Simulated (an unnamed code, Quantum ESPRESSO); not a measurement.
# 1T-ZrS2, 2 layers, AB stacking: capacitance across a vacuum gap, part 2 of 6

How does the Fermi level of 1T-ZrS2, 2 layers, AB stacking move as charge is added against a counter-electrode?

Quantum ESPRESSO 7.5; plane-wave DFT, PBEsol, GBRV ultrasoft pseudopotentials; geometry by the unnamed code with PAW datasets.

So far: The starting structure; Geometry from the unnamed code.

## Step 3: Ground state: charge -0.0352 e

ESM with bc3 puts vacuum below and a metal electrode at the cell's upper end, z = c/2, which holds the counter charge and sets the zero of potential. tot_charge counts missing electrons, so a negative value adds electrons. The energies and forces that the log prints for charged cells are not used here.

Level of this step: plane-wave DFT, PBEsol, GBRV ultrasoft pseudopotentials (Quantum ESPRESSO 7.5).

File q0.in:

```
&control
  prefix = 'q0'
  outdir = './out'
  pseudo_dir = './pseudo'
  calculation = 'scf'
  tprnfor = .true.
/
&system
  ibrav = 0
  nat = 6
  ntyp = 2
  ecutwfc = 40
  ecutrho = 200
  occupations = 'smearing'
  smearing = 'fd'
  degauss = 0.004
  assume_isolated = 'esm'
  esm_bc = 'bc3'
  tot_charge = -0.0352
/
&electrons
  conv_thr = 1e-08
  mixing_beta = 0.4
  electron_maxstep = 120
  mixing_mode = 'local-TF'
/
ATOMIC_SPECIES
  S   32.0600  s_pbesol_v1.4.uspp.F.UPF
  Zr  91.2240  zr_pbesol_v1.uspp.F.UPF
CELL_PARAMETERS angstrom
  3.64476018644940 0.00000000000000 -0.00000000000000
  -1.82238009322470 3.15645491216729 -0.00000000000000
  -0.00000000000000 -0.00000000000000 25.60160826030000
ATOMIC_POSITIONS crystal
  S   0.666666666667 0.333333333333 -0.133275667011
  Zr  0.000000000000 0.000000000000 -0.076246330517
  S   0.333333333333 0.666666666667 -0.019373163896
  S   -0.000000000000 -0.000000000000 0.097493259260
  Zr  0.333333333333 0.666666666667 0.154366534809
  S   0.666666666667 0.333333333333 0.211395759298
K_POINTS automatic
  24 24 1 0 0 0
```

The run is started by

```console
$ OMP_NUM_THREADS=1 mpirun -n 4 pw.x -nk 4 -in q0.in > q0.out
```

What it wrote:

```text
Program PWSCF v.7.5 starts
[citation notice left out]

     Parallel version (MPI & OpenMP), running on       4 processor cores
     Number of MPI processes:                 4
     Threads/MPI process:                     1

     MPI processes distributed on     1 nodes
[...]
Current dimensions of program PWSCF are:
     Max number of different atomic species (ntypx) = 10
     Max number of k-points (npk) =  40000
     Max angular momentum in pseudopotentials (lmaxx) =  4
     Message from routine setup:
     using ibrav=0 with symmetry is DISCOURAGED, use correct ibrav instead

     K-points division:     npool     =       4
     Subspace diagonalization in iterative solution of the eigenvalue problem:
     a serial algorithm will be used

     G-vector sticks info
     --------------------
     sticks:   dense  smooth     PW     G-vecs:    dense   smooth      PW
     Sum         649     517    163                94969    67863   11189

     Using Slab Decomposition

     bravais-lattice index     =            0
     lattice parameter (alat)  =       6.8876  a.u.
     unit-cell volume          =    1987.6156 (a.u.)^3
     number of atoms/cell      =            6
     number of atomic types    =            2
     number of electrons       =        48.04
     number of Kohn-Sham states=           29
     kinetic-energy cutoff     =      40.0000  Ry
     charge density cutoff     =     200.0000  Ry
     scf convergence threshold =      1.0E-08
     mixing beta               =       0.4000
     number of iterations used =            8  local-TF  mixing
     Exchange-correlation= SLA  PW   PSX  PSC
                           (   1   4  10   8   0   0   0)

     Effective Screening Medium Method
     =================================
     Boundary Conditions: Vacuum-Slab-Metal
     total charge in unit cell        =  -0.0352
     grid points for fit at edges     =        4

     celldm(1)=   6.887599  celldm(2)=   0.000000  celldm(3)=   0.000000
     celldm(4)=   0.000000  celldm(5)=   0.000000  celldm(6)=   0.000000

     crystal axes: (cart. coord. in units of alat)
               a(1) = (   1.000000   0.000000  -0.000000 )
               a(2) = (  -0.500000   0.866025  -0.000000 )
               a(3) = (  -0.000000  -0.000000   7.024223 )

     reciprocal axes: (cart. coord. in units 2 pi/alat)
               b(1) = (  1.000000  0.577350  0.000000 )
               b(2) = (  0.000000  1.154701  0.000000 )
               b(3) = (  0.000000  0.000000  0.142365 )

     PseudoPot. # 1 for S  read from file:
     ./pseudo/s_pbesol_v1.4.uspp.F.UPF
     Pseudo is Ultrasoft + core correction, Zval =  6.0
     Generated by new atomic code, or converted to UPF format
     Using radial grid of  907 points,  6 beta functions with:
                l(1) =   0
                l(2) =   0
                l(3) =   1
                l(4) =   1
                l(5) =   2
                l(6) =   2
     Q(r) pseudized with  8 coefficients,  rinner =    1.300   1.300   1.300
                                                       1.300   1.300

     PseudoPot. # 2 for Zr read from file:
     ./pseudo/zr_pbesol_v1.uspp.F.UPF
     Pseudo is Ultrasoft + core correction, Zval = 12.0
     Generated by new atomic code, or converted to UPF format
     Using radial grid of  887 points,  6 beta functions with:
                l(1) =   0
                l(2) =   0
                l(3) =   1
                l(4) =   1
                l(5) =   2
                l(6) =   2
     Q(r) pseudized with  6 coefficients,  rinner =    1.200   1.200   1.200
                                                       1.200   1.200

     atomic species   valence    mass     pseudopotential
     S                 6.00    32.06000     S ( 1.00)
     Zr               12.00    91.22400     Zr( 1.00)

      6 Sym. Ops. (no inversion) found

   Cartesian axes

     site n.     atom                  positions (alat units)
         1        S      tau(   1) = (   0.5000000   0.2886751  -0.9361580  )
         2        Zr     tau(   2) = (   0.0000000   0.0000000  -0.5355712  )
         3        S      tau(   3) = (  -0.0000000   0.5773503  -0.1360814  )
         4        S      tau(   4) = (   0.0000000  -0.0000000   0.6848144  )
         5        Zr     tau(   5) = (  -0.0000000   0.5773503   1.0843050  )
         6        S      tau(   6) = (   0.5000000   0.2886751   1.4848910  )

     number of k points=    61  Fermi-Dirac smearing, width (Ry)=  0.0040
                       cart. coord. in units 2pi/alat
        k(    1) = (   0.0000000   0.0000000   0.0000000), wk =   0.0034722
        k(    2) = (   0.0000000   0.0481125   0.0000000), wk =   0.0208333
        k(    3) = (   0.0000000   0.0962250   0.0000000), wk =   0.0208333
        k(    4) = (   0.0000000   0.1443376   0.0000000), wk =   0.0208333
        k(    5) = (   0.0000000   0.1924501   0.0000000), wk =   0.0208333
        k(    6) = (   0.0000000   0.2405626   0.0000000), wk =   0.0208333
        k(    7) = (   0.0000000   0.2886751   0.0000000), wk =   0.0208333
        k(    8) = (   0.0000000   0.3367877   0.0000000), wk =   0.0208333
        k(    9) = (   0.0000000   0.3849002   0.0000000), wk =   0.0208333
        k(   10) = (   0.0000000   0.4330127   0.0000000), wk =   0.0208333
[...]
k(   61) = (   0.3333333   0.5773503   0.0000000), wk =   0.0069444

     Dense  grid:    94969 G-vectors     FFT dimensions: (  32,  32, 225)

     Smooth grid:    67863 G-vectors     FFT dimensions: (  27,  27, 200)

     Initial potential from superposition of free atoms

     starting charge      47.9959, renormalised to      48.0352

     negative rho (up, down):  1.230E-01 0.000E+00
     Starting wfcs are   42 randomized atomic wfcs

     Self-consistent Calculation

     iteration #  1     ecut=    40.00 Ry     beta= 0.40
     Davidson diagonalization with overlap
     ethr =  1.00E-02,  avg # of iterations =  1.0

     negative rho (up, down):  1.229E-01 0.000E+00

     total energy              =    -294.80701974 Ry
     estimated scf accuracy    <       0.51677950 Ry

     iteration #  2     ecut=    40.00 Ry     beta= 0.40
[...]
negative rho (up, down):  1.239E-01 0.000E+00

[...]
estimated scf accuracy    <       0.01279098 Ry

     iteration #  8     ecut=    40.00 Ry     beta= 0.40
[...]
negative rho (up, down):  1.280E-01 0.000E+00

[...]
total energy              =    -295.01187606 Ry
     estimated scf accuracy    <       0.02974625 Ry

     iteration #  9     ecut=    40.00 Ry     beta= 0.40
[...]
negative rho (up, down):  1.280E-01 0.000E+00

[...]
total energy              =    -295.01269333 Ry
     estimated scf accuracy    <       0.01671720 Ry

     iteration # 10     ecut=    40.00 Ry     beta= 0.40
[...]
negative rho (up, down):  1.269E-01 0.000E+00

[...]
total energy              =    -295.01360118 Ry
     estimated scf accuracy    <       0.01479161 Ry

     iteration # 11     ecut=    40.00 Ry     beta= 0.40
[...]
negative rho (up, down):  1.272E-01 0.000E+00

[...]
total energy              =    -295.01185110 Ry
     estimated scf accuracy    <       0.01272845 Ry

     iteration # 12     ecut=    40.00 Ry     beta= 0.40
[...]
negative rho (up, down):  1.273E-01 0.000E+00

[...]
total energy              =    -295.01689989 Ry
     estimated scf accuracy    <       0.00337539 Ry

     iteration # 13     ecut=    40.00 Ry     beta= 0.40
[...]
c_bands:  1 eigenvalues not converged
     c_bands:  1 eigenvalues not converged
     c_bands:  1 eigenvalues not converged
     c_bands:  1 eigenvalues not converged
     c_bands:  1 eigenvalues not converged
     c_bands:  1 eigenvalues not converged
[...]
negative rho (up, down):  1.272E-01 0.000E+00

[...]
total energy              =    -295.01852351 Ry
     estimated scf accuracy    <       0.00332642 Ry

     iteration # 14     ecut=    40.00 Ry     beta= 0.40
[...]
negative rho (up, down):  1.282E-01 0.000E+00

[...]
total energy              =    -295.01573002 Ry
     estimated scf accuracy    <       0.00401083 Ry

[...]
iteration # 33     ecut=    40.00 Ry     beta= 0.40
[...]
negative rho (up, down):  1.281E-01 0.000E+00

[...]
total energy              =    -295.00540769 Ry
     estimated scf accuracy    <       0.00000093 Ry

     iteration # 34     ecut=    40.00 Ry     beta= 0.40
[...]
negative rho (up, down):  1.281E-01 0.000E+00

[...]
total energy              =    -295.00541286 Ry
     estimated scf accuracy    <       0.00000054 Ry

     iteration # 35     ecut=    40.00 Ry     beta= 0.40
[...]
negative rho (up, down):  1.281E-01 0.000E+00

[...]
total energy              =    -295.00544213 Ry
     estimated scf accuracy    <       0.00000002 Ry

     iteration # 36     ecut=    40.00 Ry     beta= 0.40
[...]
negative rho (up, down):  1.281E-01 0.000E+00

[...]
total energy              =    -295.00547812 Ry
     estimated scf accuracy    <       0.00000002 Ry

     iteration # 37     ecut=    40.00 Ry     beta= 0.40
[...]
negative rho (up, down):  1.281E-01 0.000E+00

[...]
total energy              =    -295.00549493 Ry
     estimated scf accuracy    <       0.00000002 Ry

     iteration # 38     ecut=    40.00 Ry     beta= 0.40
[...]
negative rho (up, down):  1.281E-01 0.000E+00

[...]
total energy              =    -295.00541992 Ry
     estimated scf accuracy    <       0.00000002 Ry

     iteration # 39     ecut=    40.00 Ry     beta= 0.40
[...]
negative rho (up, down):  1.281E-01 0.000E+00

[...]
total energy              =    -295.00541015 Ry
     estimated scf accuracy    <       0.00000002 Ry

     iteration # 40     ecut=    40.00 Ry     beta= 0.40
[...]
negative rho (up, down):  1.281E-01 0.000E+00

[...]
End of self-consistent calculation

          k = 0.0000 0.0000 0.0000 (  8371 PWs)   bands (ev):

   -51.5803 -51.4362 -29.6842 -29.5409 -29.5255 -29.5255 -29.3794 -29.3794
   -15.3637 -15.1521 -14.2048 -13.9448  -6.9623  -6.3585  -5.4936  -5.4936
    -5.3348  -5.3348  -4.1097  -3.1701  -2.8778  -2.8778  -2.6975  -2.6975
    -1.2155  -1.2155  -1.0639  -1.0639  -0.3273

          k = 0.0000 0.0481 0.0000 (  8372 PWs)   bands (ev):

   -51.5800 -51.4359 -29.6831 -29.5399 -29.5305 -29.5266 -29.3844 -29.3805
   -15.3450 -15.1336 -14.2064 -13.9482  -6.9395  -6.3395  -5.5384  -5.4824
    -5.3835  -5.3234  -4.0356  -3.1540  -3.0057  -2.9386  -2.8335  -2.7575
    -1.1858  -1.1443  -1.0327  -0.9911  -0.2982

          k = 0.0000 0.0962 0.0000 (  8384 PWs)   bands (ev):

   -51.5789 -51.4348 -29.6799 -29.5451 -29.5367 -29.5297 -29.3990 -29.3836
   -15.2898 -15.0791 -14.2108 -13.9578  -6.8727  -6.2856  -5.6586  -5.4874
    -5.4504  -5.2907  -3.8630  -3.3854  -3.1949  -3.0903  -3.0383  -2.9079
    -1.1505  -0.9923  -0.9610  -0.8051  -0.2239

          k = 0.0000 0.1443 0.0000 (  8440 PWs)   bands (ev):

   -51.5772 -51.4332 -29.6749 -29.5682 -29.5346 -29.5317 -29.4221 -29.3885
   -15.2012 -14.9917 -14.2175 -13.9729  -6.7672  -6.2096  -5.8051  -5.5947
    -5.4023  -5.2415  -3.8479  -3.7213  -3.5726  -3.2795  -3.0956  -2.9819
    -1.1699  -0.9982  -0.7215  -0.5632  -0.1060

          k = 0.0000 0.1925 0.0000 (  8436 PWs)   bands (ev):

   -51.5751 -51.4310 -29.6685 -29.5981 -29.5411 -29.5253 -29.4519 -29.3950
   -15.0842 -14.8768 -14.2253 -13.9915  -6.6362  -6.1482  -5.9156  -5.6699
    -5.3460  -5.1836  -4.3250  -4.1585  -3.4681  -3.4671  -3.2816  -2.9651
    -1.2457  -1.0507  -0.4693  -0.3087   0.0193

          k = 0.0000 0.2406 0.0000 (  8468 PWs)   bands (ev):

   -51.5725 -51.4284 -29.6614 -29.6322 -29.5486 -29.5181 -29.4860 -29.4025
   -14.9465 -14.7425 -14.2316 -14.0104  -6.5145  -6.1391  -5.9593  -5.6745
    -5.2921  -5.1274  -4.7877  -4.6318  -3.6288  -3.4414  -3.3784  -3.0275
    -1.3585  -1.1319  -0.2320  -0.0694   0.1585

[...]
the Fermi energy is    -1.9181 ev

!    total energy              =    -295.00539793 Ry
     estimated scf accuracy    <          3.7E-09 Ry
     smearing contrib. (-TS)   =      -0.00036193 Ry
     internal energy E=F+TS    =    -295.00503600 Ry

     The total energy is F=E-TS. E is the sum of the following terms:
     one-electron contribution =  -26668.18440192 Ry
     hartree contribution      =   13333.39328646 Ry
     xc contribution           =     -68.76352911 Ry
     ewald contribution        =   13108.54960857 Ry

     convergence has been achieved in  40 iterations

     negative rho (up, down):  1.281E-01 0.000E+00

     Forces acting on atoms (cartesian axes, Ry/au):

     atom    1 type  1   force =     0.00000000    0.00000000    0.00795049
     atom    2 type  2   force =     0.00000000    0.00000000   -0.00303414
     atom    3 type  1   force =     0.00000000   -0.00000000   -0.00714028
     atom    4 type  1   force =     0.00000000    0.00000000    0.00927215
     atom    5 type  2   force =     0.00000000    0.00000000   -0.00313701
     atom    6 type  1   force =     0.00000000   -0.00000000   -0.00362148

     Total force =     0.015242     Total SCF correction =     0.000188

[...]
=------------------------------------------------------------------------------=
   JOB DONE.
=------------------------------------------------------------------------------=
[...]
```

This step gave:

| Quantity | Value |
| --- | --- |
| Fermi energy | -1.918 eV |
| vacuum line at the lower end of the cell, over the Fermi level | 5.636 eV |
| slope of the potential above | -0.5548 eV/Å |
| vacuum line at the upper end of the cell, over the Fermi level | 1.917 eV |

Electrostatic potential energy of an electron; zero at the Fermi level. Table of potential energy, planar mean by z:

| z (Å) | potential energy, planar mean (eV) |
| --- | --- |
| -12.5 | 5.64 |
| -12.0 | 5.64 |
| -11.5 | 5.64 |
| -11.0 | 5.64 |
| -10.5 | 5.64 |
| -10.0 | 5.64 |
| -9.5 | 5.64 |
| -9.0 | 5.64 |
| -8.5 | 5.64 |
| -8.0 | 5.64 |
| -7.5 | 5.64 |
| -7.0 | 5.64 |
| -6.5 | 5.63 |
| -6.0 | 5.63 |
| -5.5 | 5.58 |
| -5.0 | 5.38 |
| -4.5 | 4.35 |
| -4.0 | -0.434 |
| -3.5 | -9.20 |
| -3.0 | -7.53 |
| -2.5 | -9.94 |
| -2.0 | -20.5 |
| -1.5 | -12.5 |
| -1.0 | -6.77 |
| -0.5 | -9.78 |
| 0.0 | -2.27 |
| 0.5 | 3.81 |
| 1.0 | 4.92 |
| 1.5 | 3.77 |
| 2.0 | -2.42 |
| 2.5 | -10.0 |
| 3.0 | -6.96 |
| 3.5 | -12.6 |
| 4.0 | -20.8 |
| 4.5 | -10.3 |
| 5.0 | -7.69 |
| 5.5 | -9.38 |
| 6.0 | -0.718 |
| 6.5 | 4.00 |
| 7.0 | 4.83 |
| 7.5 | 4.79 |
| 8.0 | 4.56 |
| 8.5 | 4.29 |
| 9.0 | 4.02 |
| 9.5 | 3.74 |
| 10.0 | 3.47 |
| 10.5 | 3.19 |
| 11.0 | 2.92 |
| 11.5 | 2.64 |
| 12.0 | 2.36 |
| 12.5 | 2.09 |

The run needed 40 iterations to bring the estimated error under 1e-08 Ry.

Inside the slab this potential holds the local part of the pseudopotentials, which can be repulsive at the nuclei; only its value in the vacuum has a meaning of its own.

Gauss's law asks for a slope of 180.95 q/A = -0.554 eV/Å in the gap; the run gives -0.555.

[end of part 2 of 6]

[Logs are printed without paths, hosts, clocks, repeated set-up lines and the standing remarks that a program may print on its own settings, such as how far it seeks lower states.]

[Hosts, paths, dates, database ids (printed as entryN), source tags and the programs' standing remarks are cut or masked in the printed files.]

[Maps of the electrostatic potential energy from the unnamed code leave out the sawtooth potential of an applied field or a dipole correction, so their vacuum need not be flat; planar profiles and work functions include it.]
